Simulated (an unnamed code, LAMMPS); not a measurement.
# Which site? a vacancy of O in glassy 68TiO2-32SiO2 (mol %) (84 atoms), part 2 of 3

At which site of glassy 68TiO2-32SiO2 (mol %) (84 atoms) does a vacancy of O cost least, and what about the site decides it?

unnamed code; Kohn-Sham DFT, r2SCAN, PAW (set soft_2), plane waves.

The cell: 19 Ti, 9 Si and 56 O. The quench rate of 10 K/ps is orders of magnitude faster than experiment. The starting topology of bonds comes from the classical model. Only the Γ point is sampled, in a cell whose shortest periodic width is 10 Å.

So far. Step 2 (Single point at the start): The r.m.s. force at the start is 1.1 eV/Å. Step 3 (Relaxation): The relaxation converged after 13 steps, 6.08 eV below its start, with a largest force component of 0.032 eV/Å.

### 4. Single point at the relaxed geometry

The electronic structure is read at the final geometry, in a run of its own.

input.yaml

```yaml
crystal:
  lattice:
    - [10.32186, 0.0, 0.0]
    - [0.0, 10.32186, 0.0]
    - [0.0, 0.0, 10.32186]
  atoms:
    - { symbol: Ti, position: [0.7108, 0.46211, 0.64638] }
    - { symbol: Ti, position: [0.19104, 0.43367, 0.90706] }
    - { symbol: Ti, position: [0.58212, 0.73921, 0.30492] }
    - { symbol: Ti, position: [0.43829, 0.30775, 0.14896] }
    - { symbol: Ti, position: [0.49115, 0.72786, 0.64302] }
    - { symbol: Ti, position: [0.97703, 0.88395, 0.14066] }
    [... 72 atom lines left out ...]
    - { symbol: O, position: [0.46612, 0.14043, 0.77549] }
    - { symbol: O, position: [0.5259, 0.73633, 0.46738] }
    - { symbol: O, position: [0.31586, 0.93482, 0.23667] }
    - { symbol: O, position: [0.59776, 0.60217, 0.69201] }
    - { symbol: O, position: [0.2485, 0.60781, 0.9261] }
    - { symbol: O, position: [0.08901, 0.45929, 0.06599] }
kpoints:
  mp_grid: { grid: [1, 1, 1] }
hamiltonian:
  xc: r2scan
scf:
  occupations: { method: gaussian, width: 0.025 }
output:
  forces: true
  stress: true
  populations: true
  dos:
    method: { smearing: { sigma: 0.08 } }
    de: 0.1
    projected: { site_lists: { O: [O], Si: [Si], Ti: [Ti] } }
  eigenvalues: true
  write_density: true
  write_potential: true
  volumetric_format: npy
```

Run with:

```
$ dft run input.yaml --threads 4 --pin off --max-ram 8192MiB --backend cpu --events-out ev --progress --plain --runs-dir out
```

Numbers of over 12 decimals in the logs are rounded to 6 here.

Log:

```text
[...]
Crystal: 84 atoms, lattice volume = 1099.699 Å³
Basis set: ecut = 500 eV, 28017 PW (Γ), exchange–correlation on 320×320×320 points (64 copies of the dense FFT grid, shifted against one another)
Bands: 384, of which v1, the nominal top of the filled ones, is band 300 counted from 1 (299 counted from 0)
Symmetry: 1 space group operations
[...]
k-points: 1
[...]
SCF iter   1: F=—  HF=-85288.694629 eV  |F-HF|=—  |Δ(HF+E_count)|=         —  Δρ=2.04e-2  dr2=5.63e0  dr2_τ=5.84e0  ethr=1.77e-3  ⟨swp⟩=6.0  Hψ=1449  notcnv=0  defer=46
[...]
SCF iter  12: F=-85289.415028 eV  HF=-85289.415028 eV  |F-HF|=1.27e-8  |Δ(HF+E_count)|=   6.80e-9  Δρ=1.81e-6  dr2=4.95e-8  dr2_τ=3.35e-9  ethr=1.67e-11  ⟨swp⟩=13.0  Hψ=2760  notcnv=0
SCF 1 converged in 12 iterations: F = -85289.415028 eV  dr2 = 4.95e-8
[...]
SCF converged after 12 iterations
Free energy (F): -85289.415028 eV
[...]
Internal energy: -85289.415028 eV  (E = F + TS)
E sigma→0 (E₀):  -85289.415028 eV
Fermi energy:    5.826530 eV
[...]
--- Forces (eV/Å), atoms counted from 1 ---
  atom   1  Ti    -0.00347922    -0.02951349    -0.00997812
  atom   2  Ti    -0.00149597    -0.01141692    -0.00157692
  atom   3  Ti     0.01060027     0.00001487    -0.00734147
  atom   4  Ti     0.00495742    -0.00370623     0.01053323
  atom   5  Ti     0.00472187     0.01209552     0.01298229
  atom   6  Ti     0.00281274     0.01631010    -0.00185400
  atom   7  Ti    -0.01025246    -0.00697585    -0.00252683
  atom   8  Ti    -0.01735836     0.01979188    -0.01458625
  atom   9  Ti     0.01873519    -0.01670239    -0.00216133
  atom  10  Ti    -0.00566843    -0.00296696    -0.00920148
  atom  11  Ti    -0.00352913    -0.01375956     0.01226391
  atom  12  Ti    -0.01584180     0.01638828     0.00898166
  atom  13  Ti    -0.00576619     0.00699601    -0.01047713
  atom  14  Ti     0.00607723     0.00314030     0.00160315
[...]
atom  83  O      0.00257862     0.00739412    -0.00060000
  atom  84  O      0.00565825    -0.00141573    -0.00722165
  max |Σ_I F_I| component: 1.36e-4 eV/Å
--- Stress (GPa, compression-positive) ---
       -2.905137      -0.006453      -0.400940
       -0.006454      -4.540660      -0.222774
       -0.400938      -0.222773      -3.978336
  P = ⅓ Tr σ = -3.8080 GPa (-38.080 kbar)
--- Band table (eV) ---
[...]
--- Löwdin populations: 84 sites ---
  site symbol       q [e]
     0     Ti     10.5331
     1     Ti     10.5073
     2     Ti     10.5425
[...]
83      O      6.8023
  spilling = 0.006001 (of n_electrons = 600.000000)
```

Elapsed: 45 s, on 4 threads of Arm Neoverse V2, shared host; peak memory 3.2 GiB.

Numbers from this run:

```
free energy                                      : -85289.4150 eV
free energy per atom                             : -1015.3502 eV/atom
SCF cycles                                       : 12
pressure                                         : -3.808 GPa
r.m.s. force component                           : 0.00793 eV/Å
longest force                                    : 0.0347 eV/Å
Fermi energy                                     : 5.827 eV
gap (highest filled to lowest empty level) : 3.326 eV
spilling of the projection                       : 0.006001
```

Löwdin charges by element and coordination (they lack the spilled electrons, 0.043 e an atom on average):

```
element  coordination  atoms  mean charge (e)  spread   least    most
      O           all     56           -0.715  0.0743  -0.831  -0.584
      O             2     36           -0.697   0.076  -0.824  -0.584
      O             3     20           -0.748  0.0583  -0.831  -0.660
     Si           all      9             1.78  0.0204    1.74    1.82
     Ti           all     19             1.46  0.0185    1.42    1.49
     Ti             4      6             1.46  0.0191    1.43    1.49
     Ti             5      6             1.46  0.0075    1.45    1.47
     Ti             6      7             1.46  0.0237    1.42    1.49
```

Density of states as counts of states in windows of 1 eV (from the Fermi level), total and the larger projections:

```
from (eV)  to (eV)  total   O p  Ti d
      -14      -11    0.0   0.0   0.0
      -11      -10    2.0   1.3   0.0
      -10       -9    5.4   3.7   0.1
       -9       -8    5.4   3.8   0.1
       -8       -7    9.6   6.9   0.6
       -7       -6   28.1  20.8   2.9
       -6       -5   55.4  40.7  10.6
       -5       -4   73.2  58.2  11.4
       -4       -3   68.6  58.8   7.2
       -3       -2   71.3  65.5   4.1
       -2       -1   16.9  16.0   0.6
       -1        1    0.0   0.0   0.0
        1        2   17.1   1.3  15.4
        2        3   56.0   7.0  45.9
        3        4   52.2   9.5  38.1
```

The curve was stored every 0.10 eV, coarse against its broadening of 0.08 eV, so these counts are rough.

Between -26 and -14 eV lie 112 more states.

The stored curve holds about 448 of the 600 electrons; the rest, give or take the few that broadening carries across the Fermi level, lie in deeper levels below its range.

The levels nearest the highest filled one (over half full), pooled over k-points and spins:

```
level less the highest filled one (eV)  occupation
                                -0.226           2
                                -0.208           2
                                -0.156           2
                               -0.0918           2
                               -0.0681           2
                                     0           2
                                  3.33           0
                                  3.41           0
                                  3.49           0
                                  3.51           0
                                  3.54           0
                                  3.58           0
```

Valence density in the bc plane at fractional x = 0.715, with atoms of Ti and Si and O within 0.2 Å of it. It is the smooth field of the valence electrons, not physical close to the nuclei.

Values in e/Å³, 13 rows by 16 columns, each cell a mean:
```
0.1 0.1 0.2 0.7 6.2 5.3 0.5 0.4 0.4 0.2 0.2 0.1 0.0 0.0 0.0 0.1
0.1 0.4 3.2 3.1 0.9 0.7 2.2 4.2 1.1 0.2 0.4 0.3 0.1 0.0 0.1 0.1
0.3 0.4 2.7 2.5 0.3 0.2 1.5 3.0 0.6 0.1 0.1 0.1 0.0 0.1 0.3 0.6
0.2 0.2 0.2 0.2 0.1 0.1 0.5 2.0 0.6 0.1 0.1 0.0 0.0 0.0 0.2 0.3
0.5 1.3 0.5 0.1 0.1 0.1 2.5 8.5 3.0 0.2 0.1 0.0 0.0 0.0 0.0 0.1
0.4 1.0 0.4 0.1 0.0 0.1 0.4 1.6 0.5 0.1 0.0 0.0 0.0 0.0 0.1 0.1
0.3 0.2 0.1 0.1 0.0 0.0 0.1 0.1 0.0 0.0 0.0 0.0 0.0 0.4 1.9 1.2
0.3 0.4 1.2 0.6 0.1 0.0 0.0 0.0 0.0 0.1 0.1 0.1 0.1 0.8 4.8 2.9
0.1 0.4 1.4 0.9 0.3 0.7 0.6 0.1 0.2 2.0 3.1 0.5 0.1 0.1 0.5 0.3
0.1 0.2 0.4 0.3 0.6 2.7 2.6 0.4 0.4 2.5 3.6 0.6 0.1 0.0 0.1 0.0
0.4 2.4 3.1 0.6 0.2 0.5 0.5 0.2 0.2 0.3 0.2 0.1 0.0 0.1 0.2 0.2
0.5 2.9 3.4 0.5 0.1 0.1 0.1 0.3 0.9 0.4 0.1 0.0 0.0 0.2 0.5 0.3
0.2 0.2 0.2 0.2 2.0 1.7 0.2 0.3 1.0 0.6 0.1 0.0 0.0 0.1 0.3 0.3
```
Columns run along b (10.3 Å), rows up along c (10.3 Å). Atoms in or near the plane, at fractional coordinates: Ti at (0.46, 0.65), Ti at (0.30, 0.96), Si at (0.58, 0.93), O at (0.63, 0.29), O at (0.91, 0.43), O at (0.45, 0.84), O at (0.12, 0.14), O at (0.18, 0.84).

Electrostatic potential energy in the bc plane at fractional x = 0.715, with atoms of Ti and Si and O within 0.2 Å of it. With pseudopotentials it is smooth inside the atoms' cores, unlike the true potential.

Ten even steps from '_' (-39 eV) to '@' (12 eV), each cell a mean:
```
@@@@@@@@@@%%++..____::++%%%%##--____..**%%@@@@@@@@@@@@@@@@
@@@@@@@@@@%%**::....--**####**..______++%%@@@@@@@@@@@@@@@@
@@@@@@%%==::==**====****--::==--____::##%%@@@@@@@@@@@@@@@@
%%%%%%**____..##%%%%%%++____::******##%%@@@@@@@@@@@@@@@@@@
%%%%%%##--..==%%@@@@@@##--::++%%%%%%@@@@@@@@@@@@@@@@@@%%%%
%%%%%%%%%%%%@@@@@@@@@@%%%%##%%%%@@@@@@@@@@@@@@@@@@@@@@%%%%
%%%%%%%%%%@@@@@@@@@@%%##++--==**%%@@@@@@@@@@@@@@@@@@@@@@@@
@@@@%%%%%%@@@@@@@@@@%%==......--##@@@@@@@@@@@@@@@@@@@@@@@@
@@%%++**%%@@@@@@@@@@##==..____::**@@@@@@@@@@@@@@@@@@@@@@@@
@@##++**@@@@@@@@@@@@%%**--::::==##@@@@@@@@@@@@@@@@@@@@@@@@
@@%%%%%%@@@@@@@@@@@@@@%%##****%%@@@@@@@@@@@@@@@@@@@@@@@@@@
%%%%%%@@@@@@@@@@@@@@@@@@@@@@@@@@@@@@@@@@@@@@@@@@@@@@%%%%%%
%%##%%%%@@@@@@@@@@@@@@@@@@@@@@@@@@@@@@@@@@@@@@@@@@++::::**
%%%%%%%%%%%%@@@@@@@@@@@@@@@@@@@@@@@@@@@@@@@@@@@@%%::____==
@@@@@@##==++%%@@@@@@@@@@@@@@@@@@@@@@@@@@@@@@@@@@@@++::--##
@@@@@@%%++==**##%%@@@@@@@@@@@@@@%%++--++%%@@@@@@@@@@@@@@@@
@@@@@@%%**::..==##**==++%%%%%%%%**..__..##%%%%@@@@@@@@@@@@
@@@@@@%%++____::**==..::**##******::__--%%@@@@@@@@@@@@@@@@
%%@@%%##**==--++####++++####++++######%%@@@@@@@@@@@@@@%%%%
**##==....++##%%%%@@@@@@%%%%######%%@@@@@@@@@@@@@@@@%%****
::++::____++%%@@@@@@@@@@@@@@%%%%%%@@@@@@@@@@@@@@@@%%**::__
__++++----##@@%%%%%%@@@@@@@@%%##%%@@@@@@@@@@@@@@@@%%++____
--**%%%%@@@@%%##****##%%@@@@%%**##%%%%@@@@@@@@@@@@%%**--..
##%%@@@@@@%%**--..::==##%%@@%%##++++**%%@@@@@@@@@@@@%%####
```
Columns run along b (10.3 Å; values clipped at the 3rd and 97th percentile), rows up along c (10.3 Å). Atoms in or near the plane, at fractional coordinates: Ti at (0.46, 0.65), Ti at (0.30, 0.96), Si at (0.58, 0.93), O at (0.63, 0.29), O at (0.91, 0.43), O at (0.45, 0.84), O at (0.12, 0.14), O at (0.18, 0.84).

Between filled and empty levels lie 3.33 eV (at Γ alone); a semilocal functional tends to put such gaps too low. In a disordered cell it changes from sample to sample, and tail or defect levels can set it. Mean Löwdin charges: O -0.72, Si +1.78, Ti +1.46 e (they miss 0.60 % of the electrons, so they add up to more than the cell's charge). The largest share in the top eV of filled states is O p (94 % of the projected weight), and in the lowest eV of empty states Ti d (87 % of the projected weight).

### 5. Vacancy of O, site O52

The site has 2 bonded neighbours (Si2) at 1.62 Å on average, by cutoffs that count no bonds between two metal atoms or like ions. The change is made in the relaxed cell and the atoms are relaxed again, with spin allowed.

input.yaml

```yaml
crystal:
  lattice:
    - [10.32186, 0.0, 0.0]
    - [0.0, 10.32186, 0.0]
    - [0.0, 0.0, 10.32186]
  atoms:
    [... atom lines 1 to 48 left out ...]
    - { symbol: O, position: [0.94553, 0.53189, 0.25825] }
    - { symbol: O, position: [0.70868, 0.91383, 0.42973] }
    - { symbol: O, position: [0.36974, 0.52294, 0.48926] }
    - { symbol: O, position: [0.07043, 0.44891, 0.77698] }
    - { symbol: O, position: [0.22463, 0.13688, 0.73013] }
    - { symbol: O, position: [0.57629, 0.89762, 0.19708] }
    - { symbol: O, position: [0.38041, 0.27705, 0.57094] }
    [... atom lines 56 to 83 left out ...]
magnetization:
  spin_polarized: true
kpoints:
  mp_grid: { grid: [1, 1, 1] }
hamiltonian:
  xc: r2scan
scf:
  occupations: { method: fermi_dirac, width: 0.025 }
  lower_state_search: "off"
output:
  forces: true
  eigenvalues: true
relax:
  f_tol: 0.05
  max_steps: 90
```

Log:

```text
[...]
Crystal: 83 atoms, lattice volume = 1099.699 Å³
Basis set: ecut = 500 eV, 28017 PW (Γ), exchange–correlation on 320×320×320 points (64 copies of the dense FFT grid, shifted against one another)
Bands: 381, of which v1, the nominal top of the filled ones, is band 297 counted from 1 (296 counted from 0)
Symmetry: 1 space group operations
[...]
k-points: 1
[...]
Starting moments: Σ|m| = 1.2 μB on 2 of 83 sites
[...]
SCF iter   1: F=-84645.634299 eV  HF=-84736.823977 eV  |F-HF|=9.12e1  |Δ(HF+E_count)|=         —  Δρ=4.04e-2 (↑4.04e-2 ↓4.00e-2)  dr2=1.29e2  dr2_τ=2.61e0  dr2_m=6.36e-2  M=0.008 μB ∫|m|=0.322 μB  β_m=0.30  ethr=3.10e-3  ⟨swp⟩=6.0  Hψ=2865  notcnv=0  defer=103
[...]
spin=Collinear: Resta preconditioning applied to the charge; magnetization (m = ρ↑ − ρ↓) channel mixes plain (no charge-response kernel on spin).
SCF iter   2: F=-84700.673479 eV  HF=-84720.804536 eV  |F-HF|=2.01e1  |Δ(HF+E_count)|=    1.60e1  Δρ=2.54e-2 (↑2.54e-2 ↓2.54e-2)  dr2=4.20e1  dr2_τ=3.16e-1  dr2_m=2.91e-2  M=0.000 μB ∫|m|=0.331 μB  β_m=0.30  ethr=3.10e-3  ⟨swp⟩=2.0  Hψ=1340  notcnv=0  defer=130  κ⁻¹=1.0e0(r=1)
[...]
SCF iter   8: F=-84716.957331 eV  HF=-84716.951699 eV  |F-HF|=5.63e-3  |Δ(HF+E_count)|=   1.51e-2  Δρ=5.92e-4 (↑5.84e-4 ↓5.92e-4)  dr2=9.65e-3  dr2_τ=1.69e-4  dr2_m=9.54e-4  M=0.000 μB ∫|m|=0.068 μB  β_m=0.30  ethr=8.53e-6  ⟨swp⟩=2.0  Hψ=1230  notcnv=0  defer=148
[...]
spin-set hold released at iteration 8 (site moments contracting): the magnetisation degrees of freedom join the quasi-Newton model from the next iteration; the mixer history was flushed
SCF iter   9: F=-84716.958763 eV  HF=-84716.954661 eV  |F-HF|=4.10e-3  |Δ(HF+E_count)|=   2.96e-3  Δρ=4.42e-4 (↑4.42e-4 ↓4.42e-4)  dr2=5.90e-3  dr2_τ=8.06e-5  dr2_m=5.96e-4  M=0.000 μB ∫|m|=0.055 μB  β_m=0.30  ethr=1.62e-6  ⟨swp⟩=2.0  Hψ=944  notcnv=0  defer=148  κ⁻¹=1.0e0(r=1)
[...]
SCF iter  16: F=-84716.960426 eV  HF=-84716.960426 eV  |F-HF|=1.29e-7  |Δ(HF+E_count)|=   6.20e-7  Δρ=3.83e-6 (↑3.83e-6 ↓3.52e-6)  dr2=2.34e-7  dr2_τ=4.29e-9  dr2_m=1.01e-7  M=0.000 μB ∫|m|=0.001 μB  ethr=1.30e-10  ⟨swp⟩=1.0  Hψ=1826  notcnv=0
WARN: the starting moments were not kept: the SCF closed with an absolute magnetisation of 5.5e-4 μB, where they sum to 1.2 μB in size (2 sites). That is at most 0.1 of that sum. Measured as dr2_m measures the in/out step, that magnetisation stands 2.7e-8 eV from none, [...]
SCF 1 converged in 16 iterations: F = -84716.960426 eV  dr2 = 2.34e-7
[...]
relax step   1: F+E_penalty+E_count = -84716.96042625 eV  Δ(F+E_penalty+E_count) = +0.000e0 eV  max|allowed force component| = 1.895e0 eV/Å  Δτ_max = 0.0000 Å  (16 SCF iters, dr2 threshold 6.25e-5 eV, accepted)
[... from here on, the SCF cycles and remarks between the steps are left out ...]
relax step   2: F+E_penalty+E_count = -84717.53955720 eV  Δ(F+E_penalty+E_count) = -5.791e-1 eV  max|allowed force component| = 6.947e-1 eV/Å  Δτ_max = 0.1966 Å  (8 SCF iters, dr2 threshold 1.00e-4 eV, accepted)
relax step   3: F+E_penalty+E_count = -84717.64007003 eV  Δ(F+E_penalty+E_count) = -1.005e-1 eV  max|allowed force component| = 8.756e-1 eV/Å  Δτ_max = 0.1457 Å  (8 SCF iters, dr2 threshold 3.02e-5 eV, accepted)
relax step   4: F+E_penalty+E_count = -84717.63641894 eV  Δ(F+E_penalty+E_count) = +3.651e-3 eV  max|allowed force component| = 6.908e-1 eV/Å  Δτ_max = 0.2000 Å  (8 SCF iters, dr2 threshold 1.00e-4 eV, rejected (line search))
relax step   5: F+E_penalty+E_count = -84717.74403967 eV  Δ(F+E_penalty+E_count) = -1.040e-1 eV  max|allowed force component| = 1.434e-1 eV/Å  Δτ_max = 0.0976 Å  (12 SCF iters, accepted)
relax step   6: F+E_penalty+E_count = -84717.74836029 eV  Δ(F+E_penalty+E_count) = -4.321e-3 eV  max|allowed force component| = 1.527e-1 eV/Å  Δτ_max = 0.0301 Å  (10 SCF iters, accepted)
relax step   7: F+E_penalty+E_count = -84717.73739655 eV  Δ(F+E_penalty+E_count) = +1.096e-2 eV  max|allowed force component| = 2.090e-1 eV/Å  Δτ_max = 0.1500 Å  (12 SCF iters, rejected (line search))
relax step   8: F+E_penalty+E_count = -84717.74972923 eV  Δ(F+E_penalty+E_count) = -1.369e-3 eV  max|allowed force component| = 1.274e-1 eV/Å  Δτ_max = 0.0750 Å  (11 SCF iters, accepted)
relax step   9: F+E_penalty+E_count = -84717.75859979 eV  Δ(F+E_penalty+E_count) = -8.871e-3 eV  max|allowed force component| = 8.384e-2 eV/Å  Δτ_max = 0.0750 Å  (7 SCF iters, dr2 threshold 1.13e-5 eV, accepted)
relax step  10: F+E_penalty+E_count = -84717.76030957 eV  Δ(F+E_penalty+E_count) = -1.710e-3 eV  max|allowed force component| = 4.114e-2 eV/Å  Δτ_max = 0.0330 Å  (7 SCF iters, dr2 threshold 3.05e-6 eV, accepted)
relax step  11: F+E_penalty+E_count = -84717.76031017 eV  Δ(F+E_penalty+E_count) = -5.972e-7 eV  max|allowed force component| = 4.158e-2 eV/Å  Δτ_max = 0.0000 Å  (4 SCF iters, accepted)
[...]
SCF iter   2: F=-84717.760310 eV  HF=-84717.760310 eV  |F-HF|=8.08e-9  |Δ(HF+E_count)|=   8.59e-9  Δρ=8.43e-7 (↑8.43e-7 ↓8.40e-7)  dr2=3.28e-8  dr2_τ=3.22e-10  dr2_m=1.33e-11  M=0.000 μB ∫|m|=0.000 μB  ethr=8.65e-12  ⟨swp⟩=2.0  Hψ=1362  notcnv=0
[...]
SCF 12 converged in 2 iterations: F = -84717.760310 eV  dr2 = 3.28e-8
SCF converged after 2 iterations
Stability not checked: this state was not tested for a lower state beside it, because the mixer in use, unlike msr1, does not test its closes by its own steps (another_mixer; see scf.mixing.algorithm and scf.lower_state_search)
Magnetization: 0.0000 μB (297.0000 up, 297.0000 down)
Absolute magnetization: 0.0000 μB (∫|ρ↑−ρ↓|, with the PAW one-centre terms)
[...]
Per-site moments (μB) at R_I (Å): [(-1.7078525890752483e-9, 0.730294), (1.6853778884467251e-9, 0.757150), (4.9160209474290234e-9, 0.730503), (2.17968751367781e-9, 0.741120), (7.18760258292104e-10, 0.733051), [...]
Free energy (F): -84717.760310 eV
[...]
Internal energy: -84717.760310 eV  (E = F + TS)
E sigma→0 (E₀):  -84717.760310 eV
Fermi energy:    6.002963 eV
[...]
--- Forces (eV/Å), atoms counted from 1 ---
  atom   1  Ti    -0.00835458    -0.00864847    -0.00342631
  atom   2  Ti    -0.00022862    -0.01112378     0.00296133
  atom   3  Ti     0.00367717     0.01224962    -0.00759364
  atom   4  Ti    -0.01657481     0.00326065     0.00970097
  atom   5  Ti     0.00648190     0.00559693    -0.01072212
  atom   6  Ti     0.00743585     0.00585046     0.00707089
  atom   7  Ti     0.00486394     0.00105901    -0.01206415
  atom   8  Ti    -0.01609850    -0.00775367     0.00486209
  atom   9  Ti     0.01161575     0.00878563     0.00055763
  atom  10  Ti    -0.02138560    -0.02836747     0.00049838
  atom  11  Ti     0.00548578    -0.00600950    -0.01360025
  atom  12  Ti     0.01023875     0.03286416     0.01254153
  atom  13  Ti     0.00651038     0.02721358     0.01393393
  atom  14  Ti     0.01217682     0.01163773    -0.00902422
[...]
atom  82  O     -0.00791965    -0.01627976     0.00024470
  atom  83  O      0.01028180     0.01728132    -0.00128823
  max |Σ_I F_I| component: 2.67e-4 eV/Å
--- Band table (eV) ---
[...]
--- Relaxed structure (11 steps of the walk, 9 accepted, 0 SCFs on fresh bases) ---
  F+E_penalty+E_count = -84717.76031017 eV   max|allowed force component| = 4.158e-2 eV/Å
  atoms:
    - { symbol: Ti, position: [0.712074, 0.466619, 0.643793] }
    - { symbol: Ti, position: [0.188668, 0.433087, 0.907871] }
    - { symbol: Ti, position: [0.576086, 0.730207, 0.297879] }
    - { symbol: Ti, position: [0.438819, 0.304426, 0.146786] }
[...]
- { symbol: O, position: [0.086615, 0.458825, 0.065681] }
```

The job ended after 15 min (4 threads; peak memory 4.5 GiB).

The program notes that starting moments were not kept.

The relaxation converged after 11 steps, 0.800 eV below its start, with a largest force component of 0.042 eV/Å.

The surroundings of the place of the removed atom, after relaxation: 10 atoms, nearest first, with positions taken from that point. Atoms keep their numbers of the cell before the removal, where the removed atom was number 52.

```
atom      x      y      z  distance (Å)  bonds
Si22   0.95   0.36  -0.83          1.31      3
Si25  -0.36  -1.03   0.81          1.36      3
 O59   0.41  -0.47  -2.17          2.26      2
 O40   0.85   2.01  -1.05          2.42      2
 O35   0.04  -0.61   2.36          2.44      3
 O50   0.60  -2.37   0.49          2.49      2
 O63  -1.96  -1.45   0.58          2.51      2
 O48   2.56   0.05  -0.77          2.68      3
 O44  -2.17   1.80  -0.54          2.87      2
 O69  -0.65   2.53   1.53          3.03      2
```

The column of bonds counts only the pairs O-Ti within 2.73 Å, O-Si within 2.08 Å; other neighbours, such as metal atoms beside each other in a compound, aren't counted, and periodic images can show an atom twice.

The largest move is 0.33 Å, by Si22.

(Continued in part 3 of 3.)

[Logs are printed without paths, hosts, clocks, repeated set-up lines and the standing remarks that a program may print on its own settings, such as how far it seeks lower states.]

[Hosts, paths, dates, database ids (printed as entryN), source tags and the programs' standing remarks are cut or masked in the printed files.]
